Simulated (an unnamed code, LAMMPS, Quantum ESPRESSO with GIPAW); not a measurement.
# B10O15: predicting 11B and 17O parameters site by site

The model is a borate glass of 25 atoms, B10O15, relaxed by DFT.

```
atom    surroundings   further  mean bond (Å)  bridge angle (°)
  B1            B[3]  next 3 B          1.372               144
  B2            B[3]  next 3 B          1.374               135
  B3            B[3]  next 3 B          1.372               134
  B4            B[3]  next 3 B          1.371               140
  B5            B[3]  next 3 B          1.372               132
  B6            B[3]  next 3 B          1.376               134
  B7            B[3]  next 3 B          1.374               133
  B8            B[3]  next 3 B          1.368               145
  B9            B[3]  next 3 B          1.370               138
 B10            B[3]  next 3 B          1.375               135
 O11  bridging B-O-B         -          1.371               140
 O12  bridging B-O-B         -          1.367               138
 O13  bridging B-O-B         -          1.371               137
 O14  bridging B-O-B         -          1.369               134
 O15  bridging B-O-B         -          1.373               132
 O16  bridging B-O-B         -          1.375               133
 O17  bridging B-O-B         -          1.367               147
 O18  bridging B-O-B         -          1.375               133
 O19  bridging B-O-B         -          1.371               134
 O20  bridging B-O-B         -          1.371               138
 O21  bridging B-O-B         -          1.379               132
 O22  bridging B-O-B         -          1.374               129
 O23  bridging B-O-B         -          1.365               162
 O24  bridging B-O-B         -          1.374               136
 O25  bridging B-O-B         -          1.383               129
```

Estimate the calculated NMR parameters of the sites listed (PBE; shieldings by GIPAW, field gradients by a separate PAW run).

To turn shieldings into shifts, lines fitted to measured solids are used. 11B: δ = (94.1 − σ) / 0.982, zero at BF3·OEt2, fitted to 4 measured sites in BN, Ca(BH4)2, CaB2Si2O8 and Na2Al2B2O7, with a scatter of 0.19 ppm (standard error over the points kept); 17O: δ = (263.5 − σ) / 1.182, zero at liquid water, fitted to 7 measured sites in Al2O3, Li2SO4·H2O, MgO, Na2Si2O5 and SiO2, with a scatter of 5.0 ppm (standard error over the points kept). Those crystals were relaxed in atoms and cell by the unnamed code on the PAW set used for this model (soft_1). The σ that goes into the lines is σ_iso plus the shape term of a spherical sample, 6.1 ppm here. NaBH4 (an ordered model of a disordered phase, 8 ppm off the line) was left out of the boron fit.

σ_iso holds no macroscopic shape term. C_Q is for 11B and 17O.

```
atom  σ_iso (ppm)  span (ppm)  δ_iso (ppm)  C_Q (MHz)   η_Q
  B1         79.2        12.4          9.0       2.25  0.27
  B2         74.1         4.4         14.2       2.66  0.09
  B3         76.6         7.2         11.6       2.31  0.02
  B4         77.5         8.3         10.8       2.32  0.05
  B5         74.9         9.4         13.4       2.51  0.08
  B6         73.6         5.7         14.7       2.57  0.03
  B7         73.7         4.7         14.6       2.55  0.07
  B8         79.2        12.6          9.0       2.29  0.23
  B9         77.2         4.6         11.1       2.29  0.08
 B10         74.9         5.3         13.4       2.49  0.11
 O11        162.5       184.9         80.4      -6.61  0.69
 O12        148.0        89.6         92.7      -6.56  0.28
 O13        152.2       164.5         89.1      -6.34  0.69
 O14        151.6       118.6         89.6      -6.37  0.23
 O15        159.2       140.4         83.2      -6.50  0.64
 O16        159.6       140.3         82.8      -6.39  0.41
 O17        162.7       113.9         80.2      -7.01  0.42
 O18        147.5       148.7         93.0      -6.17  0.49
 O19        144.4       122.8         95.6      -6.45  0.43
 O20        149.1       209.4         91.7      -6.45  0.70
 O21        167.0       202.9         76.5      -6.27  0.63
 O22        146.1       161.2         94.2      -6.15  0.72
 O23        174.5       171.5         70.2      -7.60  0.74
 O24        164.6       204.2         78.6      -6.40  0.73
 O25        152.7       214.0         88.6      -6.03  0.70
```

Over the 10 sites of class B[3], δ_iso falls with the mean bridging angle, by 0.43 ppm for each degree (correlation -0.90). The shares of structural units belong to this one small cell, cooled at 20 K/ps, and are not those of a real glass; strain and the lack of motion tend to raise C_Q of tetrahedral and modifier sites. In tests on four oxide crystals this set-up gave field gradients 4 to 9 % above those of a second PAW code at oxygen, and 6 % below at Al in corundum. The k mesh (2×2×2, shifted) is coarse and was not converged for this cell.

Measured cost of this study's runs, whether or not they are used above (PBE, B2O3, 25 atoms, k-mesh 2×2×2), on shared hosts:

| program | run | cutoff | hardware | wall time |
| --- | --- | --- | --- | --- |
| unnamed code | SCF and fields at the nuclei | 420 eV | 4 threads of Arm Neoverse V2 | 4.8 s |

Each time is that of one step. Some steps read the files of earlier runs, which need not all be listed here.

[Logs are printed without paths, hosts, clocks, repeated set-up lines and the standing remarks that a program may print on its own settings, such as how far it seeks lower states.]

[Hosts, paths, dates, database ids (printed as entryN), source tags and the programs' standing remarks are cut or masked in the printed files.]

[Where a shifted k mesh is named, it is that of the shielding runs; field gradients and relaxations by the unnamed code can have run on the unshifted mesh.]

[This study's Quantum ESPRESSO runs used a patched development version (8.0dev).]
